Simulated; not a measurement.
**Σ3 (111) boundary in fcc Ag: structure and resistance**

Aim: the relaxed structure and the specific resistance of the Σ3 (111) boundary in fcc Ag.

Calculated with an electronic-structure code; plane-wave DFT, r2SCAN, PAW files; relaxation of a bicrystal slab with its lowest layers held; PAW set soft_1, in the first sound run; inputs show where later runs differ.

**1. Starting point**

The cell holds 8 atoms: 8 Ag. Cell: a = 2.889 Å, b = 2.889 Å, c = 27.514 Å, α = 90.0°, β = 90.0°, γ = 120.0°. It derives from Ag. built on the (1 1 1) plane; 1 overlapping atoms removed and the grains opened by 0 Å. Vacuum lies along c.

Structure file:

```cif
data_structure
_symmetry_space_group_name_H-M 'P 1'
_symmetry_Int_Tables_number 1
_cell_length_a 2.8894
_cell_length_b 2.8894
_cell_length_c 27.5142
_cell_angle_alpha 90.000
_cell_angle_beta 90.000
_cell_angle_gamma 120.000
_cell_volume 198.93
loop_
_atom_site_label
_atom_site_type_symbol
_atom_site_fract_x
_atom_site_fract_y
_atom_site_fract_z
_atom_site_occupancy
Ag1 Ag 0.00000 0.00000 0.18172 1
Ag2 Ag 0.33333 0.66667 0.26747 1
Ag3 Ag 0.66667 0.33333 0.35321 1
Ag4 Ag 0.00000 0.00000 0.43896 1
Ag5 Ag 0.66667 0.33333 0.52470 1
Ag6 Ag 0.33333 0.66667 0.61044 1
Ag7 Ag 0.00000 0.00000 0.69619 1
Ag8 Ag 0.66667 0.33333 0.78193 1
```

**2. Relaxing the bicrystal**

The boundary is built by mirroring the lower grain in the boundary plane and removing any atoms that overlap. A thin bicrystal slab is relaxed first, with the lowest layers held and the upper grain free to shift and open.

File input.yaml:

```yaml
crystal:
  lattice:
    - [2.8893797293, 0.0, 0.0]
    - [-1.4446898646, 2.5022762467, 0.0]
    - [0.0, 0.0, 27.51418069]
  atoms:
    - { symbol: Ag, position: [0.0, 1.0, 0.1817244735] }
    - { symbol: Ag, position: [0.3333333333, 0.6666666666, 0.2674682104] }
    - { symbol: Ag, position: [0.6666666667, 0.3333333333, 0.3532119473] }
    - { symbol: Ag, position: [0.0, 0.0, 0.4389556842] }
    - { symbol: Ag, position: [0.6666666667, 0.3333333333, 0.5246994211] }
    - { symbol: Ag, position: [0.3333333333, 0.6666666666, 0.610443158] }
    - { symbol: Ag, position: [0.0, 1.0, 0.6961868949] }
    - { symbol: Ag, position: [0.6666666667, 0.3333333333, 0.7819306318] }
kpoints:
  mp_grid: { grid: [9, 9, 1] }
hamiltonian:
  xc: r2scan
  pseudopotentials: { kind: paw, paw: { folder: soft_1 } }
scf:
  occupations: { method: fermi_dirac, width: 0.1 }
relax:
  f_tol: 0.03
  max_steps: 80
  constraints: [{ sites: [0, 1] }]
```

Launch:

```
dft run input.yaml --threads 4 --pin off --max-ram 15360MiB --backend cpu --events-out ev --progress --plain --runs-dir out
```

Numbers of over 12 decimals in the logs are rounded to 6 here.

What it wrote:

```text
Engine: dft, aarch64-unknown-linux-gnu
Pseudopotentials: kind: paw
Pseudopotential: Ag, paw, valence charge 19, recommended cutoff 500 eV (meta_gga), soft_1/Ag.paw
Functional definition: r2SCAN
  parameter k0 = 0.174
  parameter k1 = 0.065
  parameter a1 = 4.9479
  exchange = r2scan_x(k0 = k0, k1 = k1, a1 = a1)
  correlation = r2scan_c
Crystal: 8 atoms, lattice volume = 198.928 Å³
Basis set: ecut = 500 eV, 4973 PW (Γ), exchange–correlation on 96×96×864 points (64 copies of the dense FFT grid, shifted against one another)
Bands: 92, of which v1, the nominal top of the filled ones, is band 76 counted from 1 (75 counted from 0)
Symmetry: 6 space group operations
Space group: P3m1 (ITA 156), of the structure as read, at distance tolerance 5.8e-5 Å
k-points: 12 of 81 (time reversal used)
Non-local potential: Ag, projectors of the file, l = 0: 3, l = 1: 2, l = 2: 2, l = 3: 1
PAW form: soft (Blöchl's): semilocal exchange-correlation on the pseudo side does not see the compensation charge
PAW frozen core: Ag, regenerated for the run's functional (the file was generated under x = pbe(κ = 0.804, μ = 0.219515), c = pbe(β = 0.066725))
PAW one-centre angular grid: Ag, 590 points (default); XC on 160 Gauss nodes
Initial density: superposition of atomic densities (neutral atoms: chi_scale 0, normalization atom)
Initial wavefunctions: pseudopotential atomic-orbital guess
Functional: x = r2scan, c = r2scan; τ floored in thin density (d = 2e-4 eV/Å³)
iter 1 solved again at ethr=2.77e-3 eV; its pass at ethr=3.10e-3 eV (dr2=4.21e0 eV) is discarded
SCF iter   1: F=—  HF=-60832.318970 eV  |F-HF|=—  |Δ(HF+E_count)|=         —  Δρ=4.46e-2  dr2=4.25e0  dr2_τ=8.56e-2  ethr=2.77e-3  ⟨swp⟩=2.5  Hψ=5061  notcnv=0  defer=1
preconditioner: auto → LDOS  [metal: Δε(μ)=0.127 eV  Ē_g=10.573 eV  σ=0.100 eV  W_gap=0.30  n_scr=64 (ndim 8)  ℏωp=24.7 eV  f_vac=0.297  D(μ)=1.60/eV (n_scr^D=10)  β→1.0]
SCF iter   2: F=—  HF=-60833.616930 eV  |F-HF|=—  |Δ(HF+E_count)|=    1.30e0  Δρ=6.59e-2  dr2=7.02e0  dr2_τ=3.43e-1  ethr=2.77e-3  ⟨swp⟩=3.9  Hψ=2320  notcnv=0  defer=3
SCF iter   3: F=—  HF=-60831.369085 eV  |F-HF|=—  |Δ(HF+E_count)|=    2.25e0  Δρ=1.35e-2  dr2=2.57e-1  dr2_τ=1.21e-2  ethr=2.77e-3  ⟨swp⟩=2.0  Hψ=1909  notcnv=0  defer=75
SCF iter   4: F=—  HF=-60831.312972 eV  |F-HF|=—  |Δ(HF+E_count)|=   5.61e-2  Δρ=1.27e-3  dr2=5.83e-3  dr2_τ=2.36e-4  ethr=1.69e-4  ⟨swp⟩=2.1  Hψ=2041  notcnv=0  defer=51
automatic band count: iteration 4 solves 90 bands in place of 92: the levels show a gap, and the empty bands left out lie too high to hold charge; the band table lists the bands solved (type scf.n_extra_bands for more)
SCF iter   5: F=—  HF=-60831.311821 eV  |F-HF|=—  |Δ(HF+E_count)|=   1.15e-3  Δρ=5.86e-4  dr2=7.00e-4  dr2_τ=4.72e-5  ethr=3.84e-6  ⟨swp⟩=4.6  Hψ=3232  notcnv=0  defer=49
automatic band count: iteration 5 solves 92 bands in place of 90: the levels no longer show a gap clear of their residuals, so the SCF keeps every band
SCF iter   6: F=—  HF=-60831.311942 eV  |F-HF|=—  |Δ(HF+E_count)|=   1.21e-4  Δρ=1.68e-4  dr2=5.38e-5  dr2_τ=3.53e-6  ethr=4.61e-7  ⟨swp⟩=2.0  Hψ=1813  notcnv=0  defer=54
SCF iter   7: F=-60831.312004 eV  HF=-60831.312010 eV  |F-HF|=6.11e-6  |Δ(HF+E_count)|=   6.80e-5  Δρ=6.33e-5  dr2=1.03e-5  dr2_τ=4.91e-7  ethr=1.48e-8  ⟨swp⟩=5.0  Hψ=4057  notcnv=0
SCF 1 converged in 7 iterations: F = -60831.312004 eV  dr2 = 1.03e-5
  greatest PAW one-centre occupation: 1.003 electrons in one spin orbital (limit 2), on the Ag atom at site 3 (counted from 0), in its partial waves of l = 0
relax step   1: F+E_penalty+E_count = -60831.31200391 eV  Δ(F+E_penalty+E_count) = +0.000e0 eV  max|allowed force component| = 6.834e-2 eV/Å  Δτ_max = 0.0000 Å  (7 SCF iters, dr2 threshold 2.25e-5 eV, accepted)
Initial density: handed on by an earlier stage of this run
Initial wavefunctions: those handed on with the density
iter 1 solved again at ethr=1.12e-4 eV; its pass at ethr=3.10e-3 eV (dr2=1.71e-1 eV) is discarded
SCF iter   1: F=—  HF=-60829.250506 eV  |F-HF|=—  |Δ(HF+E_count)|=         —  Δρ=6.56e-3  dr2=1.56e-1  dr2_τ=7.80e0  ethr=1.12e-4  ⟨swp⟩=1.5  Hψ=4488  notcnv=0  defer=62
preconditioner: auto → LDOS  [metal: Δε(μ)=0.079 eV  Ē_g=10.857 eV  σ=0.100 eV  W_gap=0.19  n_scr=64 (ndim 8)  ℏωp=24.7 eV  f_vac=0.290  D(μ)=1.47/eV (n_scr^D=10)  β→1.0]
SCF iter   2: F=—  HF=-60831.346950 eV  |F-HF|=—  |Δ(HF+E_count)|=    2.10e0  Δρ=8.08e-3  dr2=2.20e-1  dr2_τ=4.33e-3  ethr=1.03e-4  ⟨swp⟩=3.0  Hψ=2208  notcnv=0  defer=62
SCF iter   3: F=—  HF=-60831.321580 eV  |F-HF|=—  |Δ(HF+E_count)|=   2.54e-2  Δρ=3.75e-3  dr2=5.47e-2  dr2_τ=6.65e-4  ethr=1.03e-4  ⟨swp⟩=2.3  Hψ=1644  notcnv=0  defer=67
SCF iter   4: F=—  HF=-60831.321095 eV  |F-HF|=—  |Δ(HF+E_count)|=   4.85e-4  Δρ=2.17e-3  dr2=1.07e-2  dr2_τ=4.05e-4  ethr=3.60e-5  ⟨swp⟩=1.5  Hψ=1089  notcnv=0  defer=67
SCF iter   5: F=—  HF=-60831.319637 eV  |F-HF|=—  |Δ(HF+E_count)|=   1.46e-3  Δρ=5.72e-4  dr2=8.75e-4  dr2_τ=2.60e-5  ethr=7.01e-6  ⟨swp⟩=2.0  Hψ=1931  notcnv=0  defer=73
SCF iter   6: F=—  HF=-60831.319496 eV  |F-HF|=—  |Δ(HF+E_count)|=   1.40e-4  Δρ=1.03e-4  dr2=1.54e-5  dr2_τ=1.10e-6  ethr=5.76e-7  ⟨swp⟩=2.1  Hψ=1619  notcnv=0  defer=75
SCF iter   7: F=—  HF=-60831.319469 eV  |F-HF|=—  |Δ(HF+E_count)|=   2.77e-5  Δρ=8.52e-5  dr2=3.30e-5  dr2_τ=3.38e-7  ethr=1.01e-8  ⟨swp⟩=2.5  Hψ=2048  notcnv=0  defer=75
SCF iter   8: F=—  HF=-60831.319467 eV  |F-HF|=—  |Δ(HF+E_count)|=   1.38e-6  Δρ=3.01e-5  dr2=3.63e-6  dr2_τ=6.37e-8  ethr=1.01e-8  ⟨swp⟩=2.0  Hψ=1733  notcnv=0  defer=75
SCF iter   9: F=-60831.319467 eV  HF=-60831.319467 eV  |F-HF|=4.70e-8  |Δ(HF+E_count)|=   2.52e-7  Δρ=5.13e-6  dr2=8.95e-8  dr2_τ=3.77e-9  ethr=6.58e-11  ⟨swp⟩=4.0  Hψ=4938  notcnv=0
SCF 2 converged in 9 iterations: F = -60831.319467 eV  dr2 = 8.95e-8
relax step   2: F+E_penalty+E_count = -60831.31946704 eV  Δ(F+E_penalty+E_count) = -7.463e-3 eV  max|allowed force component| = 4.691e-2 eV/Å  Δτ_max = 0.1697 Å  (9 SCF iters, accepted)
SCF iter   1: F=—  HF=-60831.265981 eV  |F-HF|=—  |Δ(HF+E_count)|=         —  Δρ=8.57e-4  dr2=5.18e-3  dr2_τ=7.50e-2  ethr=9.65e-6  ⟨swp⟩=4.5  Hψ=2625  notcnv=0  defer=75
preconditioner: auto → LDOS  [metal: Δε(μ)=0.283 eV  Ē_g=10.851 eV  σ=0.100 eV  W_gap=0.48  n_scr=64 (ndim 8)  ℏωp=24.7 eV  f_vac=0.290  D(μ)=1.36/eV (n_scr^D=8)  β→1.0]
SCF iter   2: F=—  HF=-60831.320946 eV  |F-HF|=—  |Δ(HF+E_count)|=   5.50e-2  Δρ=1.06e-3  dr2=9.62e-3  dr2_τ=3.81e-5  ethr=3.41e-6  ⟨swp⟩=2.0  Hψ=2191  notcnv=0  defer=75
SCF iter   3: F=—  HF=-60831.320178 eV  |F-HF|=—  |Δ(HF+E_count)|=   7.68e-4  Δρ=6.40e-4  dr2=2.98e-3  dr2_τ=2.00e-5  ethr=3.41e-6  ⟨swp⟩=1.1  Hψ=1030  notcnv=0  defer=75
SCF iter   4: F=—  HF=-60831.320061 eV  |F-HF|=—  |Δ(HF+E_count)|=   1.17e-4  Δρ=2.82e-4  dr2=4.97e-4  dr2_τ=4.40e-6  ethr=1.96e-6  ⟨swp⟩=1.2  Hψ=1034  notcnv=0  defer=75
SCF iter   5: F=—  HF=-60831.320017 eV  |F-HF|=—  |Δ(HF+E_count)|=   4.37e-5  Δρ=6.47e-5  dr2=2.67e-5  dr2_τ=3.79e-7  ethr=3.27e-7  ⟨swp⟩=2.1  Hψ=1571  notcnv=0  defer=75
SCF iter   6: F=—  HF=-60831.320053 eV  |F-HF|=—  |Δ(HF+E_count)|=   3.59e-5  Δρ=3.17e-5  dr2=7.10e-6  dr2_τ=5.00e-8  ethr=1.75e-8  ⟨swp⟩=2.2  Hψ=1520  notcnv=0  defer=75
SCF iter   7: F=—  HF=-60831.320053 eV  |F-HF|=—  |Δ(HF+E_count)|=   6.04e-8  Δρ=1.11e-5  dr2=7.53e-7  dr2_τ=7.64e-9  ethr=4.67e-9  ⟨swp⟩=1.7  Hψ=1228  notcnv=0  defer=75
SCF iter   8: F=—  HF=-60831.320053 eV  |F-HF|=—  |Δ(HF+E_count)|=   3.48e-9  Δρ=3.68e-6  dr2=1.35e-7  dr2_τ=1.02e-9  ethr=4.95e-10  ⟨swp⟩=2.1  Hψ=1605  notcnv=0  defer=75
SCF iter   9: F=-60831.320053 eV  HF=-60831.320053 eV  |F-HF|=3.83e-8  |Δ(HF+E_count)|=   4.85e-9  Δρ=2.56e-6  dr2=4.79e-8  dr2_τ=2.45e-10  ethr=6.58e-11  ⟨swp⟩=4.0  Hψ=3343  notcnv=0
SCF 3 converged in 9 iterations: F = -60831.320053 eV  dr2 = 4.79e-8
  greatest PAW one-centre occupation: 1.003 electrons in one spin orbital (limit 2), on the Ag atom at site 4 (counted from 0), in its partial waves of l = 0
relax step   3: F+E_penalty+E_count = -60831.32005316 eV  Δ(F+E_penalty+E_count) = -5.861e-4 eV  max|allowed force component| = 7.269e-3 eV/Å  Δτ_max = 0.0150 Å  (9 SCF iters, accepted)
iter 1 solved again at ethr=3.13e-11 eV; its pass at ethr=3.10e-3 eV (dr2=4.76e-8 eV) is discarded
SCF iter   1: F=—  HF=-60831.320053 eV  |F-HF|=—  |Δ(HF+E_count)|=         —  Δρ=2.56e-6  dr2=4.79e-8  dr2_τ=2.46e-10  ethr=3.13e-11  ⟨swp⟩=1.1  Hψ=3454  notcnv=0  defer=66
preconditioner: auto → LDOS  [metal: Δε(μ)=0.277 eV  Ē_g=10.851 eV  σ=0.100 eV  W_gap=0.46  n_scr=64 (ndim 8)  ℏωp=24.7 eV  f_vac=0.290  D(μ)=1.37/eV (n_scr^D=8)  β→1.0]
SCF iter   2: F=-60831.320053 eV  HF=-60831.320053 eV  |F-HF|=1.25e-8  |Δ(HF+E_count)|=   2.23e-9  Δρ=1.09e-6  dr2=1.16e-8  dr2_τ=1.67e-10  ethr=3.13e-11  ⟨swp⟩=4.0  Hψ=3413  notcnv=0
SCF 4 converged in 2 iterations: F = -60831.320053 eV  dr2 = 1.16e-8
SCF converged after 2 iterations
Free energy (F): -60831.320053 eV
Harris-Foulkes:  -60831.320053 eV  (|F-HF|=1.25e-8)
Internal energy: -60831.270723 eV  (E = F + TS)
E sigma→0 (E₀):  -60831.295388 eV
Entropy (-TS):   -0.049331 eV (-6.166 meV/atom)
Fermi energy:    10.505395 eV
--- Per-component energies (eV) ---
  E_band       = -3074.240632
  E_kinetic    = 3751.961009
  E_local      = -144917.557206  (includes V_loc(G=0)·N_el)
  E_nonlocal   = 263.689638
  E_hartree    = 71822.060892
  E_xc         = -1207.695004
  E_vxc        = -1778.778848  (∫ρ·V_xc dr)
  E_paw        = -31821.909253  (= ΣΔE_a)
  E_vpaw       = -4167.770283  (= ΣTr[D̂ρ^β])
  E_aug_tail   = 0.001263  (compensation charges beyond the density's cutoff)
  E_vtau       = 130.068679  (kinetic-family band-sum trace: ∫τ·v_τ [+ j·A + Jᵃ·Aᵃ] dr)
  E_ewald      = 41282.252386
  E_core_change = -4.074447  (= ΣΔE_core)
  E_smearing   = -0.049331  (= −TS)
  E_closure    = 0.000000  (closes the sum)
  Σ components = -60831.320053   (vs F -60831.320053, Δ=0.00e0)
--- Forces (eV/Å), atoms counted from 1 ---
  atom   1  Ag     0.00000000     0.00000000    -0.02294814
  atom   2  Ag     0.00000000     0.00000000     0.02938707
  atom   3  Ag    -0.00000000     0.00000000    -0.00236872
  atom   4  Ag    -0.00000000    -0.00000000    -0.00716838
  atom   5  Ag     0.00000000    -0.00000000     0.00229155
  atom   6  Ag    -0.00000000    -0.00000000    -0.00163257
  atom   7  Ag     0.00000000     0.00000000     0.00204632
  atom   8  Ag     0.00000000     0.00000000     0.00034809
  max |Σ_I F_I| component: 4.48e-5 eV/Å
--- Relaxed structure (3 steps of the walk, 3 accepted, 0 SCFs on fresh bases) ---
  F+E_penalty+E_count = -60831.32005316 eV   max|allowed force component| = 7.269e-3 eV/Å
  atoms:
    - { symbol: Ag, position: [0.0, 1.0, 0.1817244735] }
    - { symbol: Ag, position: [0.333333, 0.666667, 0.2674682104] }
    - { symbol: Ag, position: [0.666667, 0.333333, 0.354254] }
    - { symbol: Ag, position: [-2.255140518771268e-17, -1.9733356277492248e-17, 0.440970] }
    - { symbol: Ag, position: [0.666667, 0.333333, 0.528344] }
    - { symbol: Ag, position: [0.333333, 0.666667, 0.614888] }
    - { symbol: Ag, position: [0.0, 1.0, 0.701577] }
    - { symbol: Ag, position: [0.666667, 0.333333, 0.787576] }
```

Run time: 35 s. Hardware: 4 threads of Arm Neoverse V1, shared host; peak memory 1.1 GiB.

Relaxation path:

| step | energy less that of the first step (eV) | largest force component (eV/Å) |
| --- | --- | --- |
| 1 | 0.0000 | 0.0683 |
| 2 | -0.0075 | 0.0469 |
| 3 | -0.0080 | 0.0073 |

The run keeps the 6 symmetry operations that it works with, so distortions that break them were not tested.

The atoms that moved most (Å):

```
atom     dx     dy     dz  length
 Ag8  0.000  0.000  0.155   0.155
 Ag7  0.000  0.000  0.148   0.148
 Ag6  0.000  0.000  0.122   0.122
 Ag5  0.000  0.000  0.100   0.100
 Ag4  0.000  0.000  0.055   0.055
 Ag3  0.000  0.000  0.029   0.029
```

This step gave:

```yaml
free_energy: -60831.3201 eV
energy_at_zero_smearing: -60831.2954 eV
fermi_energy: 10.51 eV
```

The largest force component on a free atom ends at 0.0073 eV/Å, under the tolerance of 0.03, after 3 steps.

(Part 1 of 3 ends here.)

[Logs are printed without paths, hosts, clocks, repeated set-up lines and the standing remarks that a program may print on its own settings, such as how far it seeks lower states.]

[Hosts, paths, dates, database ids (printed as entryN), source tags and the programs' standing remarks are cut or masked in the printed files.]
